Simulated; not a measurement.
# linear Pt chain, moments started antiparallel: one chain at several levels of theory, part 2 of 4

How many channels does the linear Pt chain, moments started antiparallel carry, and how sure is the answer?

DFT PBE, plane waves, PAW; relaxation of a chain's period (the session's first sound run).

So far. Step 2 (Relaxation of atoms and period, level PBE, cutoff 420 …): The cell's length comes to 4.702 Å with no moment. The two atoms stand evenly on a line, so the true period is half of it.

## (3) The perfect wire, level PBE, k-mesh 1×1×18

This step: DFT PBE, plane waves, PAW; channels and complex bands of a perfect chain.

At the relaxed period the Bloch states of the perfect chain are found at each energy: those that move forward count the open channels, and those that decay describe how a disturbance dies away inside the wire itself. An energy step of 0.035 eV is under the 0.039 eV that the program asks for its thermal average at 300 K.

Contents of input.yaml:

```yaml
crystal:
  lattice:
    - [7.5, 0.0, 0.0]
    - [0.0, 7.5, 0.0]
    - [0.0, 0.0, 4.7018463815]
  atoms:
    - { symbol: Pt, position: [0.5, 0.5, 0.0] }
    - { symbol: Pt, position: [0.5, 0.5, 0.5] }
kpoints:
  mp_grid: { grid: [1, 1, 18] }
  band_path: { path: ["Γ", Z], npoints: 60 }
scf:
  occupations: { method: fermi_dirac, width: 0.05 }
hamiltonian:
  xc: pbe
output:
  transmission:
    e_range: [-2, 2]
    de: 0.035
    kmesh: [1, 1]
    reduced_basis: true
    leads: [[0, 0]]
  dos: { projected: true, e_range: [-6, 4] }
  write_potential: true
  write_density: true
  volumetric_format: npy
  elf: true
```

On the command line:

```sh
$ dft run input.yaml --threads 4 --pin off --max-ram 8192MiB --backend cpu --events-out ev --progress --plain --runs-dir out
```

Numbers of over 12 decimals in the logs are rounded to 6 here.

Output:

```text
[...]
Crystal: 2 atoms, lattice volume = 264.479 Å³
Basis set: ecut = 420 eV, 5191 PW (Γ)
Bands: 22, of which v1, the nominal top of the filled ones, is band 18 counted from 1 (17 counted from 0)
Symmetry: 32 space group operations
[...]
k-points: 10 of 18
[...]
SCF iter   1: F=—  HF=-25040.838904 eV  |F-HF|=—  |Δ(HF+E_count)|=         —  Δρ=6.35e-3  dr2=6.24e-2  ethr=1.77e-3  ⟨swp⟩=6.3  Hψ=1044  notcnv=0
[...]
SCF iter   6: F=-25040.844229 eV  HF=-25040.844229 eV  |F-HF|=7.36e-9  |Δ(HF+E_count)|=   1.01e-7  Δρ=7.44e-7  dr2=1.62e-9  ethr=2.78e-10  ⟨swp⟩=4.9  Hψ=729  notcnv=0
SCF 1 converged in 6 iterations: F = -25040.844229 eV  dr2 = 1.62e-9
[...]
NSCF: frozen V_eff on 61 k-points
transmission: 6 of 36 steps passed
transmission: 12 of 36 steps passed
[...]
transmission: 36 of 36 steps passed
WARN: The output density's exchange-correlation potential varies sharply where the density is thin. Do not read a vacuum level from v_tot or v_xc, or from such a field of the output density. On a cell that repeats whose density bears no net charge and no dipole along the vacuum's axis use v_es (v_loc + v_h of the components); under efield.dipole_correction with no amplitude use v_es + v_field, which holds any externa [...]
SCF converged after 6 iterations
Free energy (F): -25040.844229 eV
[...]
Internal energy: -25040.828223 eV  (E = F + TS)
E sigma→0 (E₀):  -25040.836226 eV
Entropy (-TS):   -0.016006 eV (-8.003 meV/atom)
Fermi energy:    -2.795701 eV
[...]
--- Band table (eV; the first three rows and the last of 10) ---
  k-point 0: bands = [... 14 lower, -3.2536, -3.2528, -2.4469, -1.8754, -1.8754, 0.7791, 0.7791, 2.3744]
  k-point 1: bands = [... 14 lower, -3.2633, -3.2624, -2.4765, -1.9631, -1.9631, 0.8506, 0.8506, 2.1206]
  k-point 2: bands = [... 14 lower, -3.2920, -3.2911, -2.5648, -2.2010, -2.2010, 1.0420, 1.0420, 1.4819]
  k-point 9: bands = [... 14 lower, -3.8553, -3.8553, -3.8527, -3.8527, -3.3718, -3.3718, 3.5252, 3.5252]
--- Transmission ---
  basis      : 497 plane waves across, 6 finite elements along
  points     : 1, standing for a mesh of 1 x 1
  filling    : by the input's occupations and mesh, since the crystals that have channels conduct as metals do. If one of these is a semiconductor, that mesh has misplaced its level
  energies   : 115 from -2.000000 to 1.990000 eV about the Fermi level, 0.035000 eV apart; the leads are filled to 0.000000 eV, and channels, transmission and decay are at -0.005000 eV
  crystal 0  : Pt2, at the sites [0, 0], period 4.7018 Å: whole cells are its period
    offset         : up to 0.0000 Å between an atom of the period and one for which it stands
    filled         : 11.9 meV under the level at which it is neutral
    channels       : 4.000000e0 a spin
    conductance    : 5.5098e14 S/m² at 300 K; may be off by some 0.0 % by where its bands' edges are placed, 0.0 % from the distance to neutral
```

The job ended after 16 s (4 threads of Arm Neoverse V1, shared host; peak memory 0.52 GiB; 53 s of CPU time).

This step gave:

- energy at zero smearing: -25040.8362 eV
- channels at the energy nearest the Fermi level, one spin: 4
- conductance of the lead as this run defines it: 4.000 G₀
- band gap: 0 eV

Open channels of the lead, one spin against energy, zero at the Fermi level:

| energy (eV) | open channels of the lead, one spin |
| --- | --- |
| -2.000 | 3 |
| -1.790 | 3 |
| -1.615 | 4 |
| -1.405 | 6 |
| -1.195 | 6 |
| -0.985 | 6 |
| -0.810 | 6 |
| -0.600 | 6 |
| -0.390 | 4 |
| -0.215 | 4 |
| -0.005 | 4 |
| 0.205 | 4 |
| 0.415 | 3 |
| 0.590 | 3 |
| 0.800 | 3 |
| 1.010 | 1 |
| 1.185 | 1 |
| 1.395 | 1 |
| 1.605 | 1 |
| 1.815 | 1 |

The slowest values at each energy, most degenerate partners merged, listed up to 1.5 1/Å. Table of Im kz of the slowest decaying states by energy, zero at the Fermi level:

| energy (eV) | decay 1 (Å⁻¹) | decay 2 (Å⁻¹) | decay 3 (Å⁻¹) | decay 4 (Å⁻¹) |
| --- | --- | --- | --- | --- |
| -2.0000 | 0.279 | 0.511 | 0.515 | 1.42 |
| -1.7550 | 0.327 | 0.332 | 1.40 | 1.40 |
| -1.5100 | 1.37 | 1.38 | - | - |
| -1.2650 | 1.35 | 1.36 | - | - |
| -0.9850 | 1.32 | 1.33 | 1.48 | - |
| -0.7400 | 1.30 | 1.30 | 1.46 | - |
| -0.4950 | 1.28 | 1.28 | 1.43 | - |
| -0.2500 | 0.331 | 0.331 | 1.25 | 1.25 |
| -0.0050 | 0.470 | 0.470 | 1.23 | 1.23 |
| 0.2400 | 0.564 | 0.564 | 1.20 | 1.20 |
| 0.4850 | 0.158 | 0.635 | 0.636 | 1.17 |
| 0.7650 | 0.272 | 0.700 | 0.700 | 1.14 |
| 1.0100 | 0.0730 | 0.338 | 0.746 | 0.746 |
| 1.2550 | 0.135 | 0.389 | 0.785 | 0.785 |
| 1.5000 | 0.169 | 0.431 | 0.819 | 0.819 |
| 1.7450 | 0.191 | 0.465 | 0.848 | 0.848 |

The electronic bands at the labelled points (eV, zero at the Fermi level):

| point | band 16 | band 17 | band 18 | band 19 | band 20 | band 21 | band 22 |
| --- | --- | --- | --- | --- | --- | --- | --- |
| Γ | -0.46 | 0.35 | 0.92 | 0.92 | 3.57 | 3.57 | 5.17 |
| halfway | -0.64 | -0.35 | -0.35 | -0.25 | 2.08 | 4.59 | 4.59 |
| Z | -1.06 | -1.06 | -1.06 | -0.58 | -0.58 | 6.32 | 6.32 |

Electrostatic potential energy in the ca plane at fractional y = 0.500, with atoms of Pt within 0.2 Å of it. With pseudopotentials it is smooth inside the atoms' cores, unlike the true potential.

Values in eV, 22 rows by 14 columns, each cell a mean:
```
  3   3   3   3   3   3   3   3   3   3   3   3   3   3
  3   3   3   3   3   3   3   3   3   3   3   3   3   3
  3   3   3   3   3   3   3   3   3   3   3   3   3   3
  3   3   3   3   3   3   3   3   3   3   3   3   3   3
  3   3   3   3   3   3   3   3   3   3   3   3   3   3
  2   2   3   3   3   3   2   2   2   3   3   3   3   2
  0   1   1   2   2   1   1   0   1   1   2   2   1   1
 -8  -5  -2   0  -1  -3  -7  -8  -5  -2   0  -1  -3  -7
-41 -29 -12  -4  -6 -19 -36 -41 -29 -12  -4  -6 -19 -36
-72 -61 -32 -10 -16 -45 -68 -72 -61 -32 -10 -16 -45 -68
-77 -74 -46 -15 -25 -60 -77 -77 -74 -46 -15 -25 -60 -77
-77 -69 -40 -12 -21 -53 -75 -77 -69 -40 -12 -21 -53 -75
-56 -43 -20  -6 -10 -29 -50 -56 -43 -20  -6 -10 -29 -50
-19 -13  -5  -2  -3  -8 -16 -19 -13  -5  -2  -3  -8 -16
 -2  -1   0   1   1   0  -1  -2  -1   0   1   1   0  -1
  2   2   2   3   2   2   2   2   2   2   3   2   2   2
  3   3   3   3   3   3   3   3   3   3   3   3   3   3
  3   3   3   3   3   3   3   3   3   3   3   3   3   3
  3   3   3   3   3   3   3   3   3   3   3   3   3   3
  3   3   3   3   3   3   3   3   3   3   3   3   3   3
  3   3   3   3   3   3   3   3   3   3   3   3   3   3
  3   3   3   3   3   3   3   3   3   3   3   3   3   3
```
Columns run along c (4.7 Å; values clipped at the 3rd and 97th percentile), rows up along a (7.5 Å). Atoms in or near the plane, at fractional coordinates: Pt at (0.00, 0.50), Pt at (0.50, 0.50).

Valence density in the ca plane at fractional y = 0.500, with atoms of Pt within 0.2 Å of it. It is the smooth field of the valence electrons, not physical close to the nuclei.

Values in e/Å³, 22 rows by 14 columns, each cell a mean:
```
 0  0  0  0  0  0  0  0  0  0  0  0  0  0
 0  0  0  0  0  0  0  0  0  0  0  0  0  0
 0  0  0  0  0  0  0  0  0  0  0  0  0  0
 0  0  0  0  0  0  0  0  0  0  0  0  0  0
 0  0  0  0  0  0  0  0  0  0  0  0  0  0
 0  0  0  0  0  0  0  0  0  0  0  0  0  0
 0  0  0  0  0  0  0  0  0  0  0  0  0  0
 1  0  0  0  0  0  0  1  0  0  0  0  0  0
 3  2  1  0  0  1  2  3  2  1  0  0  1  2
 8  5  2  1  1  3  7  8  5  2  1  1  3  7
11  8  3  1  1  5 10 11  8  3  1  1  5 10
10  7  3  1  1  4  8 10  7  3  1  1  4  8
 5  3  1  0  1  2  4  5  3  1  0  1  2  4
 1  1  0  0  0  1  1  1  1  0  0  0  1  1
 0  0  0  0  0  0  0  0  0  0  0  0  0  0
 0  0  0  0  0  0  0  0  0  0  0  0  0  0
 0  0  0  0  0  0  0  0  0  0  0  0  0  0
 0  0  0  0  0  0  0  0  0  0  0  0  0  0
 0  0  0  0  0  0  0  0  0  0  0  0  0  0
 0  0  0  0  0  0  0  0  0  0  0  0  0  0
 0  0  0  0  0  0  0  0  0  0  0  0  0  0
 0  0  0  0  0  0  0  0  0  0  0  0  0  0
```
Columns run along c (4.7 Å), rows up along a (7.5 Å). Atoms in or near the plane, at fractional coordinates: Pt at (0.00, 0.50), Pt at (0.50, 0.50).

ELF in the ca plane at fractional y = 0.500, with atoms of Pt within 0.2 Å of it. It is the smooth field of the valence electrons, not physical close to the nuclei.

Values, 22 rows by 14 columns, each cell a mean:
```
0.01 0.00 0.00 0.00 0.00 0.00 0.01 0.01 0.00 0.00 0.00 0.00 0.00 0.01
0.02 0.01 0.01 0.01 0.01 0.01 0.02 0.02 0.01 0.01 0.01 0.01 0.01 0.02
0.04 0.03 0.02 0.02 0.02 0.02 0.03 0.04 0.03 0.02 0.02 0.02 0.02 0.03
0.08 0.07 0.05 0.03 0.04 0.05 0.07 0.08 0.07 0.05 0.03 0.04 0.05 0.07
0.15 0.13 0.10 0.08 0.08 0.11 0.14 0.15 0.13 0.10 0.08 0.08 0.11 0.14
0.23 0.21 0.17 0.14 0.15 0.18 0.22 0.23 0.21 0.17 0.14 0.15 0.18 0.22
0.31 0.28 0.24 0.21 0.22 0.25 0.29 0.31 0.28 0.24 0.21 0.22 0.25 0.29
0.38 0.33 0.28 0.28 0.28 0.29 0.35 0.38 0.33 0.28 0.28 0.28 0.29 0.35
0.55 0.45 0.32 0.31 0.30 0.36 0.51 0.55 0.45 0.32 0.31 0.30 0.36 0.51
0.66 0.59 0.41 0.31 0.33 0.49 0.64 0.66 0.59 0.41 0.31 0.33 0.49 0.64
0.69 0.66 0.49 0.31 0.36 0.58 0.69 0.69 0.66 0.49 0.31 0.36 0.58 0.69
0.68 0.63 0.45 0.31 0.34 0.54 0.67 0.68 0.63 0.45 0.31 0.34 0.54 0.67
0.61 0.51 0.35 0.31 0.31 0.41 0.57 0.61 0.51 0.35 0.31 0.31 0.41 0.57
0.45 0.37 0.29 0.30 0.29 0.31 0.41 0.45 0.37 0.29 0.30 0.29 0.31 0.41
0.33 0.30 0.26 0.24 0.25 0.28 0.32 0.33 0.30 0.26 0.24 0.25 0.28 0.32
0.26 0.24 0.20 0.17 0.18 0.21 0.25 0.26 0.24 0.20 0.17 0.18 0.21 0.25
0.18 0.16 0.12 0.10 0.11 0.14 0.17 0.18 0.16 0.12 0.10 0.11 0.14 0.17
0.11 0.09 0.07 0.05 0.06 0.07 0.10 0.11 0.09 0.07 0.05 0.06 0.07 0.10
0.05 0.04 0.03 0.02 0.02 0.03 0.05 0.05 0.04 0.03 0.02 0.02 0.03 0.05
0.02 0.02 0.01 0.01 0.01 0.01 0.02 0.02 0.02 0.01 0.01 0.01 0.01 0.02
0.01 0.01 0.00 0.00 0.00 0.01 0.01 0.01 0.01 0.00 0.00 0.00 0.01 0.01
0.00 0.00 0.00 0.00 0.00 0.00 0.00 0.00 0.00 0.00 0.00 0.00 0.00 0.00
```
Columns run along c (4.7 Å), rows up along a (7.5 Å). Atoms in or near the plane, at fractional coordinates: Pt at (0.00, 0.50), Pt at (0.50, 0.50).

By hand: the program gives 5.5098 × 10^14 S/m² over the cell's cross-section of 56.25 Å² = 5.625 × 10^-19 m², so one cell conducts 3.099 × 10^-4 S. Divided by G0 = 2e²/h = 7.748 × 10^-5 S this is 4.00 G0, a resistance of 3.23 kΩ.

At the computed energy nearest the Fermi level there are 4 channels a spin, and the thermal average gives 4.00 G₀.

## (4) The relaxed wire

This step: DFT LDA, plane waves, PAW; relaxation of a chain's period.

The relaxation is repeated under another functional. LDA has no gradient terms and tends to overbind, so it marks the short end of the likely bond lengths.

Contents of input.yaml:

```yaml
crystal:
  lattice:
    - [7.5, 0.0, 0.0]
    - [0.0, 7.5, 0.0]
    - [0.0, 0.0, 5.168]
  atoms:
    - { symbol: Pt, position: [0.5, 0.5, 0.0], spin: 0.6 }
    - { symbol: Pt, position: [0.5, 0.5, 0.5], spin: -0.6 }
magnetization:
  spin_polarized: true
kpoints:
  mp_grid: { grid: [1, 1, 16] }
scf:
  occupations: { method: fermi_dirac, width: 0.05 }
hamiltonian:
  xc: lda
relax:
  cell: { fix: [a, b, alpha, beta, gamma] }
  max_steps: 60
```

Output:

```text
[...]
Crystal: 2 atoms, lattice volume = 290.700 Å³
Basis set: ecut = 420 eV, 5729 PW (Γ)
Bands: 23, of which v1, the nominal top of the filled ones, is band 18 counted from 1 (17 counted from 0)
Symmetry: 16 space group operations
[...]
k-points: 9 of 16
[...]
Starting moments: Σ|m| = 1.2 μB on 2 of 2 sites
[...]
0.000000      -0.094691       0.000000
        0.000000       0.000000       0.008229
  P = ⅓ Tr σ = -0.0604 GPa (-0.604 kbar)
--- Relaxed structure (5 steps of the walk, 5 accepted, 1 SCFs on fresh bases) ---
[...]
cell:  # Å, volume = 259.0440 Å³
    - [7.5, 0.0, 0.0]
    - [0.0, 7.5, 0.0]
    - [0.0, 0.0, 4.605227]
  atoms:
    - { symbol: Pt, position: [0.5, 0.5, 0.0] }
    - { symbol: Pt, position: [0.5, 0.5, 0.5] }
[key lines of the parts left out:]
SCF converged after 6 iterations
Magnetization: 0.0000 μB (18.0000 up, 18.0000 down)
Free energy (F): -24483.273816 eV
Fermi energy:    -2.961782 eV
```

Elapsed: 7.7 s, on 4 threads; peak memory 0.54 GiB; 26 s of CPU time.

The steps of the relaxation:

| step | energy less that of the first step (eV) | largest force component (eV/Å) | pressure (GPa) | volume (Å³) |
| --- | --- | --- | --- | --- |
| 1 | 0.0000 | 0.0000 | -2.82 | 290.70 |
| 2 | -0.6584 | 0.0000 | -2.16 | 276.53 |
| 3 | -1.0336 | 0.0000 | -0.60 | 262.36 |
| 4 | -1.0463 | 0.0000 | 0.24 | 257.42 |
| 5 | -1.0508 | 0.0000 | -0.06 | 259.04 |
| 6* | -1.0488 | 0.0000 | -0.06 | 259.04 |

Relaxation steps marked * repeat the geometry before them on a plane-wave basis chosen anew for their cell, so energy and pressure can jump there.

The run keeps the 16 symmetry operations that it works with, so distortions that break them were not tested.

| cell as run | before | after | change |
| --- | --- | --- | --- |
| c (Å) | 5.168 | 4.605 | -10.9 % |

The relaxed structure:

```cif
data_structure
_symmetry_space_group_name_H-M 'P 1'
_symmetry_Int_Tables_number 1
_cell_length_a 7.5000
_cell_length_b 7.5000
_cell_length_c 4.6052
_cell_angle_alpha 90.000
_cell_angle_beta 90.000
_cell_angle_gamma 90.000
_cell_volume 259.04
loop_
_atom_site_label
_atom_site_type_symbol
_atom_site_fract_x
_atom_site_fract_y
_atom_site_fract_z
_atom_site_occupancy
Pt1 Pt 0.50000 0.50000 0.00000 1
Pt2 Pt 0.50000 0.50000 0.50000 1
```

The cell's length comes to 4.605 Å, -2.1 % against the first run, with no moment. The two atoms stand evenly on a line, so the true period is half of it.

## (5) Bands of the perfect wire, level LDA, k-mesh 1×1×18

This step: DFT LDA, plane waves, PAW; channels and complex bands of a perfect chain.

The channels are counted again under LDA, at the period that it gave.

Contents of input.yaml:

```yaml
crystal:
  lattice:
    - [7.5, 0.0, 0.0]
    - [0.0, 7.5, 0.0]
    - [0.0, 0.0, 4.605226575]
  atoms:
    - { symbol: Pt, position: [0.5, 0.5, 0.0] }
    - { symbol: Pt, position: [0.5, 0.5, 0.5] }
kpoints:
  mp_grid: { grid: [1, 1, 18] }
  band_path: { path: ["Γ", Z], npoints: 60 }
scf:
  occupations: { method: fermi_dirac, width: 0.05 }
hamiltonian:
  xc: lda
output:
  transmission:
    e_range: [-2, 2]
    de: 0.035
    kmesh: [1, 1]
    reduced_basis: true
    leads: [[0, 0]]
  dos: { projected: true, e_range: [-6, 4] }
```

Output:

```text
[...]
Crystal: 2 atoms, lattice volume = 259.044 Å³
Basis set: ecut = 420 eV, 5111 PW (Γ)
Bands: 22, of which v1, the nominal top of the filled ones, is band 18 counted from 1 (17 counted from 0)
Symmetry: 32 space group operations
[...]
k-points: 10 of 18
[...]
k-point 9: bands = [... 14 lower, -4.1309, -4.1309, -4.1284, -4.1284, -3.6836, -3.6836, 3.3764, 3.3764]
--- Transmission ---
  basis      : 497 plane waves across, 6 finite elements along
  points     : 1, standing for a mesh of 1 x 1
[...]
crystal 0  : Pt2, at the sites [0, 0], period 4.6052 Å: whole cells are its period
[...]
filled         : 7.2 meV under the level at which it is neutral
    channels       : 4.000000e0 a spin
[...]
[key lines of the parts left out:]
SCF converged after 6 iterations
Free energy (F): -24483.276186 eV
Fermi energy:    -2.983216 eV
```

The job ended after 16 s (4 threads; peak memory 0.51 GiB; 50 s of CPU time).

At the computed energy nearest the Fermi level there are 4 channels a spin, and the thermal average gives 4.00 G₀.

## (6) Relaxation of atoms and period

This step: DFT PBEsol, plane waves, PAW; relaxation of a chain's period.

The relaxation is repeated under another functional. PBEsol weakens PBE's gradient terms and usually lands between LDA and PBE.

Contents of input.yaml:

```yaml
crystal:
  lattice:
    - [7.5, 0.0, 0.0]
    - [0.0, 7.5, 0.0]
    - [0.0, 0.0, 5.168]
  atoms:
    - { symbol: Pt, position: [0.5, 0.5, 0.0], spin: 0.6 }
    - { symbol: Pt, position: [0.5, 0.5, 0.5], spin: -0.6 }
magnetization:
  spin_polarized: true
kpoints:
  mp_grid: { grid: [1, 1, 16] }
scf:
  occupations: { method: fermi_dirac, width: 0.05 }
hamiltonian:
  xc: pbesol
relax:
  cell: { fix: [a, b, alpha, beta, gamma] }
  max_steps: 60
```

Output:

```text
[...]
Crystal: 2 atoms, lattice volume = 290.700 Å³
Basis set: ecut = 420 eV, 5729 PW (Γ), exchange–correlation on 108×108×72 points (8 copies of the dense FFT grid, shifted against one another)
Bands: 23, of which v1, the nominal top of the filled ones, is band 18 counted from 1 (17 counted from 0)
Symmetry: 16 space group operations
[...]
0.000000      -0.093226       0.000000
        0.000000       0.000000      -0.001488
  P = ⅓ Tr σ = -0.0626 GPa (-0.626 kbar)
--- Relaxed structure (5 steps of the walk, 5 accepted, 1 SCFs on fresh bases) ---
[...]
cell:  # Å, volume = 261.1624 Å³
    - [7.5, 0.0, 0.0]
    - [0.0, 7.5, 0.0]
    - [0.0, 0.0, 4.642886]
  atoms:
    - { symbol: Pt, position: [0.5, 0.5, 0.0] }
    - { symbol: Pt, position: [0.5, 0.5, 0.5] }
[key lines of the parts left out:]
SCF converged after 7 iterations
Magnetization: 0.0000 μB (18.0000 up, 18.0000 down)
Free energy (F): -24761.456690 eV
Fermi energy:    -2.789348 eV
```

Run time: 10 s. Hardware: 4 threads; peak memory 0.59 GiB; 32 s of CPU time.

Step by step:

| step | energy less that of the first step (eV) | largest force component (eV/Å) | pressure (GPa) | volume (Å³) |
| --- | --- | --- | --- | --- |
| 1 | 0.0000 | 0.0000 | -2.55 | 290.70 |
| 2 | -0.5950 | 0.0000 | -1.83 | 276.22 |
| 3 | -0.8755 | 0.0000 | -0.21 | 262.05 |
| 4 | -0.8766 | 0.0000 | 0.00 | 260.81 |
| 5 | -0.8768 | 0.0000 | -0.06 | 261.16 |
| 6* | -0.8739 | 0.0000 | -0.06 | 261.16 |

Relaxation steps marked * repeat the geometry before them on a plane-wave basis chosen anew for their cell, so energy and pressure can jump there.

The run keeps the 16 symmetry operations that it works with, so distortions that break them were not tested.

| cell as run | before | after | change |
| --- | --- | --- | --- |
| c (Å) | 5.168 | 4.643 | -10.2 % |

Final coordinates:

```
Pt
1.0
     7.50000    0.00000    0.00000
     0.00000    7.50000    0.00000
     0.00000    0.00000    4.64289
Pt
2
Direct
  0.50000 0.50000 0.00000
  0.50000 0.50000 0.50000
```

The cell's length comes to 4.643 Å, -1.3 % against the first run, with no moment. The two atoms stand evenly on a line, so the true period is half of it.

## (7) The wire at its relaxed period, level PBEsol, k-mesh 1×1×18

This step: DFT PBEsol, plane waves, PAW; channels and complex bands of a perfect chain.

The channels are counted again under PBEsol, at the period that it gave.

Contents of input.yaml:

```yaml
crystal:
  lattice:
    - [7.5, 0.0, 0.0]
    - [0.0, 7.5, 0.0]
    - [0.0, 0.0, 4.642886442]
  atoms:
    - { symbol: Pt, position: [0.5, 0.5, 0.0] }
    - { symbol: Pt, position: [0.5, 0.5, 0.5] }
kpoints:
  mp_grid: { grid: [1, 1, 18] }
  band_path: { path: ["Γ", Z], npoints: 60 }
scf:
  occupations: { method: fermi_dirac, width: 0.05 }
hamiltonian:
  xc: pbesol
output:
  transmission:
    e_range: [-2, 2]
    de: 0.035
    kmesh: [1, 1]
    reduced_basis: true
    leads: [[0, 0]]
  dos: { projected: true, e_range: [-6, 4] }
```

Output:

```text
[...]
Crystal: 2 atoms, lattice volume = 261.162 Å³
Basis set: ecut = 420 eV, 5127 PW (Γ)
Bands: 22, of which v1, the nominal top of the filled ones, is band 18 counted from 1 (17 counted from 0)
Symmetry: 32 space group operations
[...]
k-points: 10 of 18
[...]
k-point 9: bands = [... 14 lower, -3.9219, -3.9219, -3.9194, -3.9194, -3.4499, -3.4499, 3.5927, 3.5927]
--- Transmission ---
  basis      : 497 plane waves across, 6 finite elements along
  points     : 1, standing for a mesh of 1 x 1
[...]
crystal 0  : Pt2, at the sites [0, 0], period 4.6429 Å: whole cells are its period
[...]
filled         : 7.5 meV under the level at which it is neutral
    channels       : 4.000000e0 a spin
[...]
[key lines of the parts left out:]
SCF converged after 6 iterations
Free energy (F): -24761.459397 eV
Fermi energy:    -2.799727 eV
```

The job ended after 16 s (4 threads; peak memory 0.51 GiB).

At the computed energy nearest the Fermi level there are 4 channels a spin, and the thermal average gives 4.00 G₀.

(Part 2 of 4 ends here.)

[Logs are printed without paths, hosts, clocks, repeated set-up lines and the standing remarks that a program may print on its own settings, such as how far it seeks lower states.]

[Hosts, paths, dates, database ids (printed as entryN), source tags and the programs' standing remarks are cut or masked in the printed files.]
